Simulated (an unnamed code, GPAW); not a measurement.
# NO/Al(111): work function by functional and basis

Wanted: work functions and dipole of NO/Al(111), with the cost of each level.

Main program and level: GPAW 26.7.0 and the unnamed code; unnamed-code plane waves; slab in vacuum with a dipole correction, relaxation; PAW set soft_1, in the first sound run; inputs show where later runs differ.

## (1) The starting structure

The cell holds 20 atoms: 16 Al, 2 N and 2 O. Cell: a = 5.728 Å, b = 5.728 Å, c = 23.474 Å, α = 90.0°, β = 90.0°, γ = 60.0°. Vacuum lies along c.

## (2) Relaxing the atoms

The atoms are relaxed first, since the surface dipole, and with it the work function, follows the positions of the outer layers. The lowest 8 atoms are held at bulk positions and keep their forces.

Input file input.yaml:

```yaml
crystal:
  lattice:
    - [5.7275649276, 0.0, 0.0]
    - [2.8637824638, 4.9602167291, 0.0]
    - [0.0, 0.0, 23.4739021314]
  atoms:
    - { symbol: Al, position: [0.0, 0.0, 0.2982035096] }
    - { symbol: Al, position: [0.1666666666, 0.1666666666, 0.3978149239] }
    - { symbol: Al, position: [0.3333333334, 0.3333333334, 0.4974263382] }
    - { symbol: Al, position: [0.0, 0.0, 0.5970377525] }
    - { symbol: Al, position: [0.0, 0.5, 0.2982035096] }
    - { symbol: Al, position: [0.1666666667, 0.6666666666, 0.3978149239] }
    - { symbol: Al, position: [0.3333333334, 0.8333333334, 0.4974263382] }
    - { symbol: Al, position: [0.0, 0.5, 0.5970377525] }
    - { symbol: Al, position: [0.5, 0.0, 0.2982035096] }
    - { symbol: Al, position: [0.6666666666, 0.1666666666, 0.3978149239] }
    - { symbol: Al, position: [0.8333333334, 0.3333333334, 0.4974263382] }
    - { symbol: Al, position: [0.5, 0.0, 0.5970377525] }
    - { symbol: Al, position: [0.5, 0.5, 0.2982035096] }
    - { symbol: Al, position: [0.6666666666, 0.6666666666, 0.3978149239] }
    - { symbol: Al, position: [0.8333333333, 0.8333333334, 0.4974263382] }
    - { symbol: Al, position: [0.5, 0.5, 0.5970377525] }
    - { symbol: "N", position: [0.25, 0.0, 0.6515278988] }
    - { symbol: "N", position: [0.75, 0.0, 0.6515278988] }
    - { symbol: O, position: [0.25, 0.0, 0.7017964904] }
    - { symbol: O, position: [0.75, 0.0, 0.7017964904] }
kpoints:
  mp_grid: { grid: [7, 7, 1] }
hamiltonian:
  xc: pbe
  pseudopotentials: { kind: paw, paw: { folder: soft_1 } }
scf:
  occupations: { method: fermi_dirac, width: 0.1 }
efield:
  axis: 3
  dipole_correction: true
  ramp_width: 0.05
relax:
  f_tol: 0.02
  max_steps: 60
  constraints: [{ sites: [0, 1, 4, 5, 8, 9, 12, 13] }]
output:
  write_potential: true
  write_density: true
  volumetric_format: npy
```

Run with:

```
$ dft run input.yaml --threads 4 --pin off --max-ram 8192MiB --backend cpu --events-out ev --progress --plain --runs-dir out
```

Numbers of over 12 decimals in the logs are rounded to 6 here.

The program printed:

```text
Engine: dft, aarch64-unknown-linux-gnu
Pseudopotentials: kind: paw
Pseudopotential: Al, paw, valence charge 3, recommended cutoff 420 eV (normal), soft_1/Al.paw
Pseudopotential: N, paw, valence charge 5, recommended cutoff 420 eV (normal), soft_1/N.paw
Pseudopotential: O, paw, valence charge 6, recommended cutoff 420 eV (normal), soft_1/O.paw
Functional definition: PBE
  parameter kappa = 0.804
  parameter beta = 0.066725
  exchange = pbe_x(kappa = kappa, mu = beta*pi^2/3)
  correlation = pbe_c(beta = beta)
Crystal: 20 atoms, lattice volume = 666.893 Å³
Basis set: ecut = 420 eV, 13183 PW (Γ), exchange–correlation on 80×80×320 points (8 copies of the dense FFT grid, shifted against one another)
Bands: 55, of which v1, the nominal top of the filled ones, is band 35 counted from 1 (34 counted from 0)
Symmetry: 4 space group operations
Space group: Pm (ITA 6), of the structure as read, at distance tolerance 8.7e-5 Å
k-points: 16 of 49 (time reversal used)
Non-local potential: Al, projectors of the file, l = 0: 2, l = 1: 2, l = 2: 1
Non-local potential: N, projectors of the file, l = 0: 2, l = 1: 2, l = 2: 1
Non-local potential: O, projectors of the file, l = 0: 2, l = 1: 2, l = 2: 1
PAW form: soft (Blöchl's): semilocal exchange-correlation on the pseudo side does not see the compensation charge
PAW one-centre angular grid: Al, 110 points (default); XC on 64 Gauss nodes
PAW one-centre angular grid: N, 110 points (default); XC on 64 Gauss nodes
PAW one-centre angular grid: O, 110 points (default); XC on 64 Gauss nodes
Initial density: superposition of atomic densities (neutral atoms: chi_scale 0, normalization atom)
Initial wavefunctions: pseudopotential atomic-orbital guess
Functional: x = pbe(κ = 0.804, μ = 0.219515), c = pbe(β = 0.066725)
SCF iter   1: F=—  HF=-10499.731803 eV  |F-HF|=—  |Δ(HF+E_count)|=         —  Δρ=5.20e-2  dr2=4.78e1  ethr=3.10e-3  p=-0.000 e·Å  D=-3.28e-7 V/Å  ΔV_dip=0.00 eV  dr2_dipole=2.53e1  V_vac-E_F(+/−)=6.91/6.91 eV  ⟨swp⟩=8.0  Hψ=5029  notcnv=0  defer=25
efield: sawtooth ramp at fractional position 0.9750 (placed from the atoms, in the widest stretch of the axis that holds none; the zero of the levels goes with the place), width 0.0500; the density the first Hamiltonian is built on has a dipole p = -0.000 e·Å; the dipole correction subtracts the counter field D = -3.28e-7 V/Å, which shifts the + side's vacuum level by +0.00 eV against the − side's; the planar-averaged density in the ramp window peaks in size at 1.1e-6 e/Å³
preconditioner: auto → LDOS  [metal: Δε(μ)=0.012 eV  Ē_g=7.875 eV  σ=0.100 eV  W_gap=0.03  n_scr=80 (ndim 8)  ℏωp=11.7 eV  f_vac=0.445  D(μ)=8.97/eV (n_scr^D=52)  β→1.0]
SCF iter   2: F=—  HF=-10496.442212 eV  |F-HF|=—  |Δ(HF+E_count)|=    3.29e0  Δρ=3.70e-2  dr2=1.91e1  ethr=3.10e-3  p=-0.343 e·Å  D=-9.31e-2 V/Å  ΔV_dip=2.19 eV  dr2_dipole=9.28e0  V_vac-E_F(+/−)=5.76/3.57 eV  ⟨swp⟩=6.2  Hψ=2947  notcnv=0  defer=54
SCF iter   3: F=—  HF=-10495.429709 eV  |F-HF|=—  |Δ(HF+E_count)|=    1.01e0  Δρ=3.97e-3  dr2=4.40e-1  ethr=3.10e-3  p=-0.218 e·Å  D=-5.92e-2 V/Å  ΔV_dip=1.39 eV  dr2_dipole=3.77e-2  V_vac-E_F(+/−)=5.91/4.52 eV  ⟨swp⟩=4.7  Hψ=2080  notcnv=0  defer=36
SCF iter   4: F=—  HF=-10495.413429 eV  |F-HF|=—  |Δ(HF+E_count)|=   1.63e-2  Δρ=1.37e-3  dr2=2.04e-2  ethr=6.28e-4  p=-0.247 e·Å  D=-6.69e-2 V/Å  ΔV_dip=1.57 eV  dr2_dipole=3.96e-3  V_vac-E_F(+/−)=5.78/4.21 eV  ⟨swp⟩=3.3  Hψ=1165  notcnv=0  defer=38
SCF iter   5: F=—  HF=-10495.415064 eV  |F-HF|=—  |Δ(HF+E_count)|=   1.63e-3  Δρ=4.02e-4  dr2=1.75e-3  ethr=2.91e-5  p=-0.250 e·Å  D=-6.78e-2 V/Å  ΔV_dip=1.59 eV  dr2_dipole=5.52e-4  V_vac-E_F(+/−)=5.72/4.13 eV  ⟨swp⟩=2.0  Hψ=1419  notcnv=0  defer=38
SCF iter   6: F=—  HF=-10495.415330 eV  |F-HF|=—  |Δ(HF+E_count)|=   2.66e-4  Δρ=1.33e-4  dr2=1.81e-4  ethr=2.50e-6  p=-0.254 e·Å  D=-6.91e-2 V/Å  ΔV_dip=1.62 eV  dr2_dipole=1.37e-5  V_vac-E_F(+/−)=5.73/4.10 eV  ⟨swp⟩=2.0  Hψ=1486  notcnv=0  defer=38
SCF iter   7: F=—  HF=-10495.415356 eV  |F-HF|=—  |Δ(HF+E_count)|=   2.64e-5  Δρ=5.39e-5  dr2=4.07e-5  ethr=2.59e-7  p=-0.255 e·Å  D=-6.92e-2 V/Å  ΔV_dip=1.62 eV  dr2_dipole=7.45e-6  V_vac-E_F(+/−)=5.72/4.10 eV  ⟨swp⟩=2.2  Hψ=1383  notcnv=0  defer=38
SCF iter   8: F=-10495.415364 eV  HF=-10495.415364 eV  |F-HF|=5.31e-7  |Δ(HF+E_count)|=   8.40e-6  Δρ=1.89e-5  dr2=3.45e-6  ethr=1.43e-8  p=-0.255 e·Å  D=-6.92e-2 V/Å  ΔV_dip=1.63 eV  dr2_dipole=1.29e-8  V_vac-E_F(+/−)=5.72/4.09 eV  ⟨swp⟩=13.1  Hψ=7615  notcnv=0
SCF 1 converged in 8 iterations: F = -10495.415364 eV  dr2 = 3.45e-6
  greatest PAW one-centre occupation: 0.883 electrons in one spin orbital (limit 2), on the O atom at site 19 (counted from 0), in its partial waves of l = 0
relax step   1: F+E_penalty+E_count = -10495.41536388 eV  Δ(F+E_penalty+E_count) = +0.000e0 eV  max|allowed force component| = 4.078e0 eV/Å  Δτ_max = 0.0000 Å  (8 SCF iters, dr2 threshold 1.00e-5 eV, accepted)
Initial density: handed on by an earlier stage of this run
Initial wavefunctions: those handed on with the density
iter 1 solved again at ethr=8.79e-4 eV; its pass at ethr=3.10e-3 eV (dr2=6.15e-1 eV) is discarded
SCF iter   1: F=—  HF=-10495.957390 eV  |F-HF|=—  |Δ(HF+E_count)|=         —  Δρ=1.61e-2  dr2=6.19e-1  ethr=8.79e-4  p=-0.255 e·Å  D=-6.92e-2 V/Å  ΔV_dip=1.63 eV  dr2_dipole=1.34e-2  V_vac-E_F(+/−)=5.74/4.12 eV  ⟨swp⟩=1.2  Hψ=4490  notcnv=0  defer=35
efield: sawtooth ramp at fractional position 0.9750 (handed on by an earlier solve), width 0.0500; the density the first Hamiltonian is built on has a dipole p = -0.255 e·Å; the dipole correction subtracts the counter field D = -6.92e-2 V/Å, which shifts the + side's vacuum level by +1.63 eV against the − side's; the planar-averaged density in the ramp window peaks in size at 2.5e-6 e/Å³
preconditioner: auto → LDOS  [metal: Δε(μ)=0.028 eV  Ē_g=7.382 eV  σ=0.100 eV  W_gap=0.07  n_scr=80 (ndim 8)  ℏωp=11.7 eV  f_vac=0.460  D(μ)=9.72/eV (n_scr^D=54)  β→1.0]
SCF iter   2: F=—  HF=-10495.832153 eV  |F-HF|=—  |Δ(HF+E_count)|=   1.25e-1  Δρ=3.89e-3  dr2=1.22e-1  ethr=8.79e-4  p=-0.322 e·Å  D=-8.73e-2 V/Å  ΔV_dip=2.05 eV  dr2_dipole=6.08e-3  V_vac-E_F(+/−)=6.11/4.06 eV  ⟨swp⟩=2.5  Hψ=1682  notcnv=0  defer=35
SCF iter   3: F=—  HF=-10495.817568 eV  |F-HF|=—  |Δ(HF+E_count)|=   1.46e-2  Δρ=1.70e-3  dr2=2.29e-2  ethr=1.75e-4  p=-0.313 e·Å  D=-8.50e-2 V/Å  ΔV_dip=2.00 eV  dr2_dipole=2.45e-4  V_vac-E_F(+/−)=6.05/4.06 eV  ⟨swp⟩=2.0  Hψ=1479  notcnv=0  defer=37
[...]
relax step  21: F+E_penalty+E_count = -10496.17213701 eV  Δ(F+E_penalty+E_count) = -2.037e-4 eV  max|allowed force component| = 2.157e-2 eV/Å  Δτ_max = 0.0381 Å  (7 SCF iters, accepted)
SCF iter   1: F=—  HF=-10496.172667 eV  |F-HF|=—  |Δ(HF+E_count)|=         —  Δρ=6.44e-4  dr2=1.39e-3  ethr=1.46e-5  p=-0.365 e·Å  D=-9.89e-2 V/Å  ΔV_dip=2.32 eV  dr2_dipole=3.62e-5  V_vac-E_F(+/−)=6.37/4.05 eV  ⟨swp⟩=2.1  Hψ=2004  notcnv=0  defer=37
efield: sawtooth ramp at fractional position 0.9750 (handed on by an earlier solve), width 0.0500; the density the first Hamiltonian is built on has a dipole p = -0.365 e·Å; the dipole correction subtracts the counter field D = -9.89e-2 V/Å, which shifts the + side's vacuum level by +2.32 eV against the − side's; the planar-averaged density in the ramp window peaks in size at 2.4e-6 e/Å³
preconditioner: auto → LDOS  [metal: Δε(μ)=0.021 eV  Ē_g=7.331 eV  σ=0.100 eV  W_gap=0.05  n_scr=80 (ndim 8)  ℏωp=11.7 eV  f_vac=0.462  D(μ)=9.71/eV (n_scr^D=54)  β→1.0]
SCF iter   2: F=—  HF=-10496.172411 eV  |F-HF|=—  |Δ(HF+E_count)|=   2.55e-4  Δρ=1.33e-4  dr2=2.16e-4  ethr=1.99e-6  p=-0.366 e·Å  D=-9.92e-2 V/Å  ΔV_dip=2.33 eV  dr2_dipole=2.66e-6  V_vac-E_F(+/−)=6.38/4.05 eV  ⟨swp⟩=2.0  Hψ=1593  notcnv=0  defer=37
SCF iter   3: F=—  HF=-10496.172423 eV  |F-HF|=—  |Δ(HF+E_count)|=   1.15e-5  Δρ=7.39e-5  dr2=4.77e-5  ethr=3.08e-7  p=-0.365 e·Å  D=-9.90e-2 V/Å  ΔV_dip=2.32 eV  dr2_dipole=3.67e-8  V_vac-E_F(+/−)=6.37/4.05 eV  ⟨swp⟩=2.0  Hψ=1291  notcnv=0  defer=37
SCF iter   4: F=—  HF=-10496.172477 eV  |F-HF|=—  |Δ(HF+E_count)|=   5.37e-5  Δρ=3.75e-5  dr2=1.19e-5  ethr=6.81e-8  p=-0.365 e·Å  D=-9.90e-2 V/Å  ΔV_dip=2.32 eV  dr2_dipole=1.31e-6  V_vac-E_F(+/−)=6.37/4.05 eV  ⟨swp⟩=2.2  Hψ=1368  notcnv=0  defer=37
SCF iter   5: F=—  HF=-10496.172478 eV  |F-HF|=—  |Δ(HF+E_count)|=   1.78e-6  Δρ=9.46e-6  dr2=9.84e-7  ethr=1.69e-8  p=-0.365 e·Å  D=-9.90e-2 V/Å  ΔV_dip=2.32 eV  dr2_dipole=1.73e-7  V_vac-E_F(+/−)=6.37/4.05 eV  ⟨swp⟩=2.1  Hψ=1393  notcnv=0  defer=37
SCF iter   6: F=-10496.172480 eV  HF=-10496.172479 eV  |F-HF|=1.62e-7  |Δ(HF+E_count)|=   9.70e-7  Δρ=1.69e-6  dr2=3.99e-8  ethr=1.43e-10  p=-0.365 e·Å  D=-9.90e-2 V/Å  ΔV_dip=2.32 eV  dr2_dipole=5.14e-9  V_vac-E_F(+/−)=6.37/4.05 eV  ⟨swp⟩=9.2  Hψ=6920  notcnv=0
SCF 22 converged in 6 iterations: F = -10496.172480 eV  dr2 = 3.99e-8
relax step  22: F+E_penalty+E_count = -10496.17247951 eV  Δ(F+E_penalty+E_count) = -3.425e-4 eV  max|allowed force component| = 1.660e-2 eV/Å  Δτ_max = 0.0123 Å  (6 SCF iters, accepted)
NSCF: frozen V_eff on 16 k-points
the band table was solved once a step of the walk had ended and its energy, with any forces and stress, was formed, with the checks that follow a solve (5911 applications of the Hamiltonian). They found nothing against the state; the energy, forces and stress were not computed again (output.eigenvalues in the input reference)
WARN: The output density's exchange-correlation potential varies sharply where the density is thin. Do not read a vacuum level from v_tot or v_xc, or from such a field of the output density. On a cell that repeats whose density bears no net charge and no dipole along the vacuum's axis use v_es (v_loc + v_h of the components); under efield.dipole_correction with no amplitude use v_es + v_field, which holds any externa [...]
SCF converged after 6 iterations
Free energy (F): -10496.172480 eV
Harris-Foulkes:  -10496.172479 eV  (|F-HF|=1.62e-7)
Internal energy: -10495.854657 eV  (E = F + TS)
E sigma→0 (E₀):  -10496.013568 eV
Entropy (-TS):   -0.317823 eV (-15.891 meV/atom)
Fermi energy:    0.601945 eV
Dipole field:    D = -0.098920 V/Å  (p = -0.364567 e·Å, saw-weighted, corrected)
Work function:   Φ+ = 6.3711 eV   Φ− = 4.0491 eV
Levels:          The Fermi level and band energies are counted from a zero that moves with the ramp; work functions are not
--- Per-component energies (eV) ---
  E_band       = -378.988153
  E_kinetic    = 938.280193
  E_local      = -17567.351581  (includes V_loc(G=0)·N_el)
  E_nonlocal   = 336.428624
  E_hartree    = 8437.651959
  E_xc         = -854.340785
  E_vxc        = -785.412416  (∫ρ·V_xc dr)
  E_paw        = -8088.959236  (= ΣΔE_a)
  E_vpaw       = -179.548114  (= ΣTr[D̂ρ^β])
  E_aug_tail   = 0.003155  (compensation charges beyond the density's cutoff)
  E_efield     = 0.018031  (sawtooth field / dipole correction)
  E_vefield    = 3.310068  (∫n·V_field dr)
  E_ewald      = 6302.414984
  E_smearing   = -0.317823  (= −TS)
  E_closure    = -0.000000  (closes the sum)
  Σ components = -10496.172480   (vs F -10496.172480, Δ=0.00e0)
--- Forces (eV/Å), atoms counted from 1 ---
  atom   1  Al     0.00000000     0.08829910    -0.03686934
  atom   2  Al     0.00000000    -0.10762626    -0.11138707
  atom   3  Al    -0.00000000    -0.00336983     0.00052616
  atom   4  Al    -0.00000000    -0.00155075    -0.00156737
  atom   5  Al     0.00000000    -0.07244867    -0.02716548
  atom   6  Al     0.00000000     0.08800432     0.17404178
  atom   7  Al     0.00000000     0.00702235     0.00275133
  atom   8  Al     0.00000000     0.00176973     0.00081774
  atom   9  Al     0.00000000     0.08829910    -0.03686934
  atom  10  Al     0.00000000    -0.10762626    -0.11138707
  atom  11  Al    -0.00000000    -0.00336983     0.00052616
  atom  12  Al    -0.00000000    -0.00155075    -0.00156737
  atom  13  Al     0.00000000    -0.07244867    -0.02716548
  atom  14  Al     0.00000000     0.08800432     0.17404178
  atom  15  Al     0.00000000     0.00702235     0.00275133
  atom  16  Al     0.00000000     0.00176973     0.00081774
  atom  17  N      0.00000000    -0.00514292     0.01551412
  atom  18  N      0.00000000    -0.00514292     0.01551412
  atom  19  O     -0.00000000     0.00502431    -0.01660125
  atom  20  O     -0.00000000     0.00502431    -0.01660125
  max |Σ_I F_I| component: 1.21e-4 eV/Å
--- Band table (eV; the first three rows and the last of 16) ---
  k-point 0: bands = [... 31 lower, -0.9897, -0.9146, -0.2646, -0.0647, 0.0633, 0.3349, 0.5432, 1.3225, ... 16 higher]
  k-point 1: bands = [... 31 lower, -0.7582, -0.7510, -0.2822, 0.0891, 0.3701, 0.7461, 0.7600, 0.9869, ... 16 higher]
  k-point 2: bands = [... 31 lower, -0.3860, -0.2083, 0.1453, 0.4815, 0.5949, 1.0461, 1.1809, 1.2060, ... 16 higher]
  k-point 15: bands = [... 31 lower, -0.0152, 0.0571, 0.3623, 0.5738, 1.1382, 1.2829, 1.6809, 1.8633, ... 16 higher]
--- Relaxed structure (22 steps of the walk, 20 accepted, 0 SCFs on fresh bases) ---
  F+E_penalty+E_count = -10496.17247951 eV   max|allowed force component| = 1.660e-2 eV/Å
  atoms:
    - { symbol: Al, position: [0.0, 0.0, 0.2982035096] }
    - { symbol: Al, position: [0.1666666667, 0.1666666666, 0.3978149239] }
    - { symbol: Al, position: [0.333664, 0.332673, 0.493514] }
    - { symbol: Al, position: [0.00607328, -0.012147, 0.603638] }
    - { symbol: Al, position: [0.0, 0.5, 0.2982035096] }
    - { symbol: Al, position: [0.166667, 0.6666666666, 0.3978149239] }
    - { symbol: Al, position: [0.329785, 0.840431, 0.501376] }
    - { symbol: Al, position: [0.017097, 0.465806, 0.592420] }
    - { symbol: Al, position: [0.5, 0.0, 0.2982035096] }
    - { symbol: Al, position: [0.666667, 0.1666666666, 0.3978149239] }
    - { symbol: Al, position: [0.833664, 0.332673, 0.493514] }
    - { symbol: Al, position: [0.506073, -0.012147, 0.603638] }
    - { symbol: Al, position: [0.5, 0.5, 0.2982035096] }
    - { symbol: Al, position: [0.666667, 0.6666666666, 0.3978149239] }
    - { symbol: Al, position: [0.829785, 0.840431, 0.501376] }
    - { symbol: Al, position: [0.517097, 0.465806, 0.592420] }
    - { symbol: N, position: [0.358626, -0.217253, 0.648949] }
    - { symbol: N, position: [0.858626, -0.217253, 0.648949] }
    - { symbol: O, position: [0.379321, -0.258643, 0.701882] }
    - { symbol: O, position: [0.879321, -0.258643, 0.701882] }
```

Elapsed: 5.1 min, on 4 threads of Arm Neoverse V1, shared host; peak memory 1.4 GiB.

The steps of the relaxation:

| step | energy less that of the first step (eV) | largest force component (eV/Å) |
| --- | --- | --- |
| 1 | 0.0000 | 4.0782 |
| 2 | -0.4003 | 0.3365 |
| 3 | -0.4368 | 0.4640 |
| 4 | -0.4448 | 0.3491 |
| 5 | -0.4544 | 0.0463 |
| 6 | -0.4544 | 0.0449 |
| 7 | -0.4532 | 0.1170 |
| 8 | -0.4556 | 0.0254 |
| 9 | -0.4567 | 0.0297 |
| 10 | -0.4594 | 0.0370 |
| 11 | -0.4657 | 0.0670 |
| 12 | -0.4765 | 0.0779 |
| 13 | -0.4956 | 0.1461 |
| 14 | -0.5341 | 0.1749 |
| 15 | -0.6071 | 0.2398 |
| 16 | -0.7055 | 0.4964 |
| 17 | -0.6533 | 1.1246 |
| 18 | -0.7508 | 0.1167 |
| 19 | -0.7525 | 0.1150 |
| 20 | -0.7566 | 0.0290 |
| 21 | -0.7568 | 0.0216 |
| 22 | -0.7571 | 0.0166 |

Relaxation steps 7, 17 were tried and not accepted.

The run keeps the 4 symmetry operations that it works with, so distortions that break them were not tested.

The atoms that moved most (Å):

| atom | dx | dy | dz | length |
| --- | --- | --- | --- | --- |
| O19 | 0.000 | -1.283 | 0.002 | 1.283 |
| O20 | 0.000 | -1.283 | 0.002 | 1.283 |
| N17 | 0.000 | -1.078 | -0.061 | 1.079 |
| N18 | 0.000 | -1.078 | -0.061 | 1.079 |
| Al8 | 0.000 | -0.170 | -0.108 | 0.201 |
| Al16 | 0.000 | -0.170 | -0.108 | 0.201 |
| Al12 | 0.000 | -0.060 | 0.155 | 0.166 |
| Al4 | 0.000 | -0.060 | 0.155 | 0.166 |

This step gave:

```yaml
free_energy: -10496.1725 eV
smearing_term_ts: 0.3178 eV
symmetry_operations: 4
upper_work_function: 6.371 eV
lower_work_function: 4.049 eV
dipole_along_the_normal: -0.3646 e·Å
dipole_field: -0.09892 V/Å
vacuum_level_above: 6.973 eV
vacuum_level_below: 4.651 eV
```

The electrostatic potential energy of an electron (with the applied field's), less the Fermi level, planar mean by z:

| z (Å) | electrostatic potential energy of an electron (with the applied field's), less the Fermi level, planar mean (eV) |
| --- | --- |
| 0.0 | 5.21 |
| 0.5 | 4.22 |
| 1.0 | 4.05 |
| 1.5 | 4.05 |
| 2.0 | 4.05 |
| 2.5 | 4.05 |
| 3.0 | 4.05 |
| 3.5 | 4.04 |
| 4.0 | 4.02 |
| 4.5 | 3.95 |
| 5.0 | 3.69 |
| 5.5 | 2.79 |
| 6.0 | -0.0835 |
| 6.5 | -5.62 |
| 7.0 | -5.44 |
| 7.5 | -5.76 |
| 8.0 | -1.09 |
| 8.5 | -2.47 |
| 9.0 | -6.13 |
| 9.5 | -5.86 |
| 10.0 | -4.57 |
| 10.5 | -0.624 |
| 11.0 | -4.28 |
| 11.5 | -5.87 |
| 12.0 | -6.02 |
| 12.5 | -2.68 |
| 13.0 | -1.04 |
| 13.5 | -5.39 |
| 14.0 | -5.90 |
| 14.5 | -6.19 |
| 15.0 | -4.94 |
| 15.5 | -1.86 |
| 16.0 | 1.02 |
| 16.5 | 0.651 |
| 17.0 | 4.09 |
| 17.5 | 6.13 |
| 18.0 | 6.34 |
| 18.5 | 6.37 |
| 19.0 | 6.37 |
| 19.5 | 6.37 |
| 20.0 | 6.37 |
| 20.5 | 6.37 |
| 21.0 | 6.37 |
| 21.5 | 6.37 |
| 22.0 | 6.37 |
| 22.5 | 6.37 |
| 23.0 | 6.15 |

The valence density, planar mean by z:

z (Å), valence density, planar mean (e/Å³) and a bar:
```
        2      0.000 
        3      0.000 
        4      0.001 
        5      0.012 #
        6      0.104 ########
        7      0.184 #############
        8      0.176 #############
        9      0.182 #############
       10      0.184 #############
       11      0.182 #############
       12      0.181 #############
       13      0.176 #############
       14      0.183 #############
       15      0.410 ##############################
       16      0.254 ###################
       17      0.165 ############
       18      0.003 
       19      0.000 
       20      0.000
```

The relaxation lowered the energy of the cell by 0.757 eV.

(Continued in part 2 of 3.)

[Logs are printed without paths, hosts, clocks, repeated set-up lines and the standing remarks that a program may print on its own settings, such as how far it seeks lower states.]

[Hosts, paths, dates, database ids (printed as entryN), source tags and the programs' standing remarks are cut or masked in the printed files.]
